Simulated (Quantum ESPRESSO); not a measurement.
**Ba2Cu3Cl2O4: which magnetic order is lowest**

Does Ba2Cu3Cl2O4 prefer parallel or opposed moments?

Program: Quantum ESPRESSO 7.5. Level of theory: PBEsol; plane waves with GBRV 1.5 PBEsol potentials, no spin-orbit coupling. Results are calculated unless marked as measured.

## 1. The structure

Symmetry: I4/mmm, No. 139, tetragonal system. Conventional cell: a = 5.517 Å, b = 5.517 Å, c = 13.808 Å, α = 90.00°, β = 90.00°, γ = 90.00°. Ba has 4 O at 2.75 Å and 4 Cl at 3.15 Å nearest. Cu has 4 O at 1.95 Å nearest. Nearest to Cu lie 4 O at 1.95 Å. Nearest to Cl lie 4 Ba at 3.15 Å. Nearest to O lie 3 Cu at 1.95 Å and 2 Ba at 2.75 Å. Farther neighbours and most contacts between anions are not listed.

The cell comes from the Crystallography Open Database.

## 2. Run 1, typed as ferro +++

The signs are those of the starting moments on the seeded atoms, the atoms that are given a moment.

Contents of pw.in:

```
&CONTROL
  calculation = 'scf'
  prefix = 'pwscf'
  outdir = './tmp'
  pseudo_dir = './pseudo'
  disk_io = 'nowf'
/
&SYSTEM
  ibrav = 0
  celldm(1) = 8
  nat = 11
  ntyp = 4
  ecutwfc = 40
  ecutrho = 280
  nbnd = 75
  occupations = 'smearing'
  smearing = 'fd'
  degauss = 0.00367493
  nspin = 2
  starting_magnetization(1) = 0
  starting_magnetization(2) = 0.0526
  starting_magnetization(3) = 0
  starting_magnetization(4) = 0
/
&ELECTRONS
  conv_thr = 2.2d-08
  electron_maxstep = 150
  mixing_beta = 0.3
/
ATOMIC_SPECIES
Ba    137.3270 ba_pbesol_v1.uspp.F.UPF
Cu     63.5460 cu_pbesol_v1.2.uspp.F.UPF
Cl     35.4500 cl_pbesol_v1.4.uspp.F.UPF
O      15.9990 o_pbesol_v1.2.uspp.F.UPF
CELL_PARAMETERS alat
  -0.6516011893475    0.6516011893475    1.6308336455520
   0.6516011893475   -0.6516011893475    1.6308336455520
   0.6516011893475    0.6516011893475   -1.6308336455520
ATOMIC_POSITIONS crystal
Ba      0.3600000000    0.3600000000    0.0000000000
Ba      0.6400000000    0.6400000000    0.0000000000
Cu      0.5000000000    0.0000000000    0.5000000000
Cu      0.0000000000    0.5000000000    0.5000000000
Cu      0.0000000000    0.0000000000    0.0000000000
Cl      0.7500000000    0.2500000000    0.5000000000
Cl      0.2500000000    0.7500000000    0.5000000000
O       0.2500000000    0.2500000000    0.5000000000
O       0.2500000000    0.7500000000    0.0000000000
O       0.7500000000    0.7500000000    0.5000000000
O       0.7500000000    0.2500000000    0.0000000000
K_POINTS automatic
6 6 6 0 0 0
```

Run with:

```sh
OMP_NUM_THREADS=1 mpirun -n 4 pw.x -nk 4 -in pw.in > pw.out
```

Output:

```text
Program PWSCF v.7.5 starts

     Message from routine setup:
     using ibrav=0 with symmetry is DISCOURAGED, use correct ibrav instead

     K-points division:     npool     =       4
     Subspace diagonalization in iterative solution of the eigenvalue problem:

     G-vector sticks info
     --------------------
     sticks:   dense  smooth     PW     G-vecs:    dense   smooth      PW
     Sum        4283    2461    793               112021    48469    8889

     Using Slab Decomposition

     bravais-lattice index     =            0
     lattice parameter (alat)  =       8.0000  a.u.
     unit-cell volume          =    1418.0886 (a.u.)^3
     number of atoms/cell      =           11
     number of atomic types    =            4
     number of electrons       =       115.00
     number of Kohn-Sham states=           75
     kinetic-energy cutoff     =      40.0000  Ry
     charge density cutoff     =     280.0000  Ry
     scf convergence threshold =      2.2E-08
     mixing beta               =       0.3000
     number of iterations used =            8  plain     mixing
     Exchange-correlation= SLA  PW   PSX  PSC
                           (   1   4  10   8   0   0   0)

     celldm(1)=   8.000000  celldm(2)=   0.000000  celldm(3)=   0.000000
     celldm(4)=   0.000000  celldm(5)=   0.000000  celldm(6)=   0.000000

     crystal axes: (cart. coord. in units of alat)
               a(1) = (  -0.651601   0.651601   1.630834 )
               a(2) = (   0.651601  -0.651601   1.630834 )
               a(3) = (   0.651601   0.651601  -1.630834 )

     reciprocal axes: (cart. coord. in units 2 pi/alat)
               b(1) = (  0.000000  0.767341  0.306592 )
               b(2) = (  0.767341  0.000000  0.306592 )
               b(3) = (  0.767341  0.767341  0.000000 )

     PseudoPot. # 1 for Ba read from file:
     ba_pbesol_v1.uspp.F.UPF
     Pseudo is Ultrasoft + core correction, Zval = 10.0
     Generated by new atomic code, or converted to UPF format
     Using radial grid of  907 points,  7 beta functions with:
                l(1) =   0
                l(2) =   0
                l(3) =   1
                l(4) =   1
                l(5) =   2
                l(6) =   2
                l(7) =   3
     Q(r) pseudized with  6 coefficients,  rinner =    1.700   1.700   1.700
                                                       1.700   1.700   1.700
                                                       1.700

     PseudoPot. # 2 for Cu read from file:
     cu_pbesol_v1.2.uspp.F.UPF
     Pseudo is Ultrasoft + core correction, Zval = 19.0
     Generated by new atomic code, or converted to UPF format
     Using radial grid of  867 points,  6 beta functions with:
                l(1) =   0
                l(2) =   0
                l(3) =   1
                l(4) =   1
                l(5) =   2
                l(6) =   2
     Q(r) pseudized with  8 coefficients,  rinner =    1.150   1.150   1.150
                                                       1.150   1.150

     PseudoPot. # 3 for Cl read from file:
     cl_pbesol_v1.4.uspp.F.UPF
     Pseudo is Ultrasoft + core correction, Zval =  7.0
     Generated by new atomic code, or converted to UPF format
     Using radial grid of  909 points,  6 beta functions with:
                l(1) =   0
                l(2) =   0
                l(3) =   1
                l(4) =   1
                l(5) =   2
                l(6) =   2
     Q(r) pseudized with  8 coefficients,  rinner =    1.300   1.300   1.300
                                                       1.300   1.300

     PseudoPot. # 4 for O  read from file:
     o_pbesol_v1.2.uspp.F.UPF
     Pseudo is Ultrasoft + core correction, Zval =  6.0
     Generated by new atomic code, or converted to UPF format
     Using radial grid of  737 points,  5 beta functions with:
                l(1) =   0
                l(2) =   0
                l(3) =   1
                l(4) =   1
                l(5) =   2
     Q(r) pseudized with  8 coefficients,  rinner =    0.900   0.900   0.900
                                                       0.900   0.900

     atomic species   valence    mass     pseudopotential
     Ba               10.00   137.32700     Ba( 1.00)
     Cu               19.00    63.54600     Cu( 1.00)
     Cl                7.00    35.45000     Cl( 1.00)
     O                 6.00    15.99900     O ( 1.00)

     Starting magnetic structure
     atomic species   magnetization
     Ba              0.000
     Cu              0.053
     Cl              0.000
     O               0.000

     16 Sym. Ops., with inversion, found

   Cartesian axes

     site n.     atom                  positions (alat units)
         1        Ba     tau(   1) = (   0.0000000  -0.0000000   1.1742002  )
         2        Ba     tau(   2) = (  -0.0000000   0.0000000   2.0874671  )
         3        Cu     tau(   3) = (   0.0000000   0.6516012   0.0000000  )
         4        Cu     tau(   4) = (   0.6516012   0.0000000   0.0000000  )
         5        Cu     tau(   5) = (   0.0000000   0.0000000   0.0000000  )
         6        Cl     tau(   6) = (   0.0000000   0.6516012   0.8154168  )
         7        Cl     tau(   7) = (   0.6516012   0.0000000   0.8154168  )
         8        O      tau(   8) = (   0.3258006   0.3258006   0.0000000  )
         9        O      tau(   9) = (   0.3258006  -0.3258006   1.6308336  )
        10        O      tau(  10) = (   0.3258006   0.3258006   1.6308336  )
        11        O      tau(  11) = (  -0.3258006   0.3258006   1.6308336  )

     number of k points=    30  Fermi-Dirac smearing, width (Ry)=  0.0037
                       cart. coord. in units 2pi/alat
        k(    1) = (   0.0000000   0.0000000   0.0000000), wk =   0.0046296
        k(    2) = (   0.1278901   0.1278901   0.0000000), wk =   0.0185185
        k(    3) = (   0.2557802   0.2557802   0.0000000), wk =   0.0185185
        k(    4) = (  -0.3836703  -0.3836703   0.0000000), wk =   0.0092593
        k(    5) = (   0.1278901   0.0000000   0.0510986), wk =   0.0370370
        [... 25 further k-points ...]

     Dense  grid:   112021 G-vectors     FFT dimensions: (  80,  80,  80)

     Smooth grid:    48469 G-vectors     FFT dimensions: (  64,  64,  64)

     Check: negative core charge=   -0.000002
     Generating pointlists ...
     new r_m :   0.2676 (alat units)  2.1407 (a.u.) for type    1
     new r_m :   0.1901 (alat units)  1.5205 (a.u.) for type    2
     new r_m :   0.3068 (alat units)  2.4547 (a.u.) for type    3
     new r_m :   0.1901 (alat units)  1.5205 (a.u.) for type    4

     Initial potential from superposition of free atoms

     starting charge     111.9723, renormalised to     115.0000

     negative rho (up, down):  1.142E-01 1.142E-01
     Starting wfcs are   89 randomized atomic wfcs

     Self-consistent Calculation

     iteration #  1     ecut=    40.00 Ry     beta= 0.30
     Davidson diagonalization with overlap
     ethr =  1.00E-02,  avg # of iterations =  3.1

     negative rho (up, down):  1.106E-01 1.106E-01

     total energy              =   -1546.53102788 Ry
     estimated scf accuracy    <       1.66716999 Ry

     total magnetization       =     1.70 Bohr mag/cell
     absolute magnetization    =     1.82 Bohr mag/cell

     iteration #  2     ecut=    40.00 Ry     beta= 0.30
     Davidson diagonalization with overlap
     ethr =  1.45E-03,  avg # of iterations =  2.2

     negative rho (up, down):  1.086E-01 1.085E-01

     total energy              =   -1546.82405597 Ry
     estimated scf accuracy    <       0.29945323 Ry

     total magnetization       =     0.87 Bohr mag/cell
     absolute magnetization    =     1.02 Bohr mag/cell

     iteration #  3     ecut=    40.00 Ry     beta= 0.30
     Davidson diagonalization with overlap
     ethr =  2.60E-04,  avg # of iterations =  5.0

     negative rho (up, down):  1.075E-01 1.075E-01

     total energy              =   -1546.81686387 Ry
     estimated scf accuracy    <       0.23433877 Ry

     total magnetization       =     1.06 Bohr mag/cell
     absolute magnetization    =     1.19 Bohr mag/cell

     [... further iterations left out ...]

     iteration # 14     ecut=    40.00 Ry     beta= 0.30
     Davidson diagonalization with overlap
     ethr =  2.09E-09,  avg # of iterations =  2.0

     negative rho (up, down):  1.031E-01 1.032E-01

     total energy              =   -1546.85014703 Ry
     estimated scf accuracy    <       0.00000026 Ry

     total magnetization       =     0.72 Bohr mag/cell
     absolute magnetization    =     0.81 Bohr mag/cell

     iteration # 15     ecut=    40.00 Ry     beta= 0.30
     Davidson diagonalization with overlap
     ethr =  2.30E-10,  avg # of iterations =  4.0

     negative rho (up, down):  1.031E-01 1.032E-01

     total energy              =   -1546.85014716 Ry
     estimated scf accuracy    <       0.00000021 Ry

     total magnetization       =     0.72 Bohr mag/cell
     absolute magnetization    =     0.81 Bohr mag/cell

     iteration # 16     ecut=    40.00 Ry     beta= 0.30
     Davidson diagonalization with overlap
     ethr =  1.83E-10,  avg # of iterations =  2.5

     negative rho (up, down):  1.031E-01 1.032E-01

     total energy              =   -1546.85014730 Ry
     estimated scf accuracy    <       0.00000005 Ry

     total magnetization       =     0.72 Bohr mag/cell
     absolute magnetization    =     0.81 Bohr mag/cell

     iteration # 17     ecut=    40.00 Ry     beta= 0.30
     Davidson diagonalization with overlap
     ethr =  4.68E-11,  avg # of iterations =  2.0

     negative rho (up, down):  1.031E-01 1.032E-01

     Magnetic moment per site  (integrated on atomic sphere of radius R)
     atom   1 (R=0.268)  charge=  6.6079  magn=  0.0048
     atom   2 (R=0.268)  charge=  6.6079  magn=  0.0048
     atom   3 (R=0.190)  charge= 16.4501  magn=  0.0043
     atom   4 (R=0.190)  charge= 16.4501  magn=  0.0043
     atom   5 (R=0.190)  charge= 16.4092  magn=  0.4126
     atom   6 (R=0.307)  charge=  6.7308  magn=  0.0003
     atom   7 (R=0.307)  charge=  6.7308  magn=  0.0003
     atom   8 (R=0.190)  charge=  5.3083  magn=  0.0655
     atom   9 (R=0.190)  charge=  5.3083  magn=  0.0655
     atom  10 (R=0.190)  charge=  5.3083  magn=  0.0655
     atom  11 (R=0.190)  charge=  5.3083  magn=  0.0655

     End of self-consistent calculation

     [... lines left out ...]
     the Fermi energy is     7.3700 ev

!    total energy              =   -1546.85014732 Ry
     estimated scf accuracy    <       0.00000002 Ry
     smearing contrib. (-TS)   =      -0.00202276 Ry
     internal energy E=F+TS    =   -1546.84812457 Ry

     The total energy is F=E-TS. E is the sum of the following terms:
     one-electron contribution =   -1679.27967220 Ry
     hartree contribution      =     887.80813334 Ry
     xc contribution           =    -217.86335947 Ry
     ewald contribution        =    -537.51322624 Ry

     total magnetization       =     0.71 Bohr mag/cell
     absolute magnetization    =     0.81 Bohr mag/cell

     convergence has been achieved in  17 iterations

=------------------------------------------------------------------------------=
   JOB DONE.
=------------------------------------------------------------------------------=
```

Run time: 4.8 min. Hardware: 4 MPI ranks of Arm Neoverse V2, shared host; peak memory 1.7 GiB.

Spin moment in the atom's sphere by atom:

```csv
atom,spin moment in the atom's sphere (μB)
Ba1,0.005
Ba2,0.005
Cu3,0.004
Cu4,0.004
Cu5,0.413
Cl6,0.000
Cl7,0.000
O8,0.066
O9,0.066
O10,0.066
O11,0.066
```

This step gave:

```
smearing term TS       : 0.02752 eV
magnetization          : 0.715 μB
absolute magnetization : 0.808 μB
final state            : ferromagnetic
```

The typed signs were not kept.

Spin density in the ac plane of the conventional cell at fractional y = 0.000, with atoms of Ba and Cu and Cl within 0.2 Å of it.

Values in units of 1e-1 e/Å³, 24 rows by 15 columns, each cell a mean:
```
 2.9  0.1 -0.1  0.0  0.0  0.0  0.0  0.0  0.0  0.0  0.0  0.0  0.0 -0.1  1.3
-0.1 -0.1  0.0  0.0  0.0  0.0  0.0  0.0  0.0  0.0  0.0  0.0  0.0  0.0  0.0
 0.0  0.0  0.0  0.0  0.0  0.0  0.0  0.0  0.0  0.0  0.0  0.0  0.0  0.0  0.0
 0.0  0.0  0.0  0.0  0.0  0.0  0.0  0.0  0.0  0.0  0.0  0.0  0.0  0.0  0.0
 0.0  0.0  0.0  0.0  0.0  0.0  0.0  0.0  0.0  0.0  0.0  0.0  0.0  0.0  0.0
 0.0  0.0  0.0  0.0  0.0  0.0  0.0  0.0  0.0  0.0  0.0  0.0  0.0  0.0  0.0
 0.0  0.0  0.0  0.0  0.0  0.0  0.0  0.0  0.0  0.0  0.0  0.0  0.0  0.0  0.0
 0.0  0.0  0.0  0.0  0.0  0.0  0.0  0.0  0.0  0.0  0.0  0.0  0.0  0.0  0.0
 0.0  0.0  0.0  0.0  0.0  0.0  0.0  0.0  0.0  0.0  0.0  0.0  0.0  0.0  0.0
 0.0  0.0  0.0  0.0  0.0  0.0  0.0  0.0  0.0  0.0  0.0  0.0  0.0  0.0  0.0
 0.0  0.0  0.0  0.0  0.0  0.0  0.0  0.0  0.0  0.0  0.0  0.0  0.0  0.0  0.0
 0.0  0.0  0.0  0.0  0.0  0.0  0.0  0.1  0.0  0.0  0.0  0.0  0.0  0.0  0.0
 0.0  0.0  0.0  0.0  0.0  0.0  0.0  0.0  0.0  0.0  0.0  0.0  0.0  0.0  0.0
 0.0  0.0  0.0  0.0  0.0  0.0  0.0  0.0  0.0  0.0  0.0  0.0  0.0  0.0  0.0
 0.0  0.0  0.0  0.0  0.0  0.0  0.0  0.0  0.0  0.0  0.0  0.0  0.0  0.0  0.0
 0.0  0.0  0.0  0.0  0.0  0.0  0.0  0.0  0.0  0.0  0.0  0.0  0.0  0.0  0.0
 0.0  0.0  0.0  0.0  0.0  0.0  0.0  0.0  0.0  0.0  0.0  0.0  0.0  0.0  0.0
 0.0  0.0  0.0  0.0  0.0  0.0  0.0  0.0  0.0  0.0  0.0  0.0  0.0  0.0  0.0
 0.0  0.0  0.0  0.0  0.0  0.0  0.0  0.0  0.0  0.0  0.0  0.0  0.0  0.0  0.0
 0.0  0.0  0.0  0.0  0.0  0.0  0.0  0.0  0.0  0.0  0.0  0.0  0.0  0.0  0.0
 0.0  0.0  0.0  0.0  0.0  0.0  0.0  0.0  0.0  0.0  0.0  0.0  0.0  0.0  0.0
 0.0  0.0  0.0  0.0  0.0  0.0  0.0  0.0  0.0  0.0  0.0  0.0  0.0  0.0  0.0
-0.1 -0.1  0.0  0.0  0.0  0.0  0.0  0.0  0.0  0.0  0.0  0.0  0.0  0.0 -0.1
 8.9  0.6 -0.1  0.0  0.0  0.0  0.0  0.1  0.1  0.0  0.0  0.0  0.0 -0.1  5.1
```
Columns run along a (5.5 Å), rows up along c (13.8 Å), edges of the conventional cell, whose origin can differ from the input's. Atoms in or near the plane, at fractional coordinates: Ba at (0.00, 0.36), Ba at (0.00, 0.64), Cu at (0.50, 0.50), Cu at (0.50, 0.00), Cu at (0.00, 0.00), Cl at (0.50, 0.75), Cl at (0.50, 0.25).

Valence density in the ac plane of the conventional cell at fractional y = 0.000, with atoms of Ba and Cu and Cl within 0.2 Å of it. It is the smooth field of the valence electrons, not physical close to the nuclei.

Ten steps, logarithmic in the rise over the least value, from '0' (-1 e/Å³) to '9' (43 e/Å³), each cell a mean:
```
853223687422247
322222232222222
222222222222222
222222222222222
222222333322222
222223423322222
222223333322222
333222233222233
033222222222332
333222222222233
222222343222222
222223798422222
222223687422222
332222232222223
333222222222333
133222222222332
333222333322233
222223423322222
222223333322222
222222233222222
222222222222222
222222222222222
432222343222223
963223798422248
```
Columns run along a (5.5 Å), rows up along c (13.8 Å), edges of the conventional cell, whose origin can differ from the input's. Atoms in or near the plane, at fractional coordinates: Ba at (0.00, 0.36), Ba at (0.00, 0.64), Cu at (0.50, 0.50), Cu at (0.50, 0.00), Cu at (0.00, 0.00), Cl at (0.50, 0.75), Cl at (0.50, 0.25).

(Continued in part 2 of 3.)

[Logs and program files are shortened in this print: banners, set-up blocks, solver, clock and traceback lines can be left out without a mark of their own.]

[Logs are printed without paths, hosts, clocks, repeated set-up lines and the standing remarks that a program may print on its own settings, such as how far it seeks lower states.]

[Hosts, paths, dates, database ids (printed as entryN), source tags and the programs' standing remarks are cut or masked in the printed files.]

[Where a cell is said to come from a database of computed structures, the database is the Materials Project.]
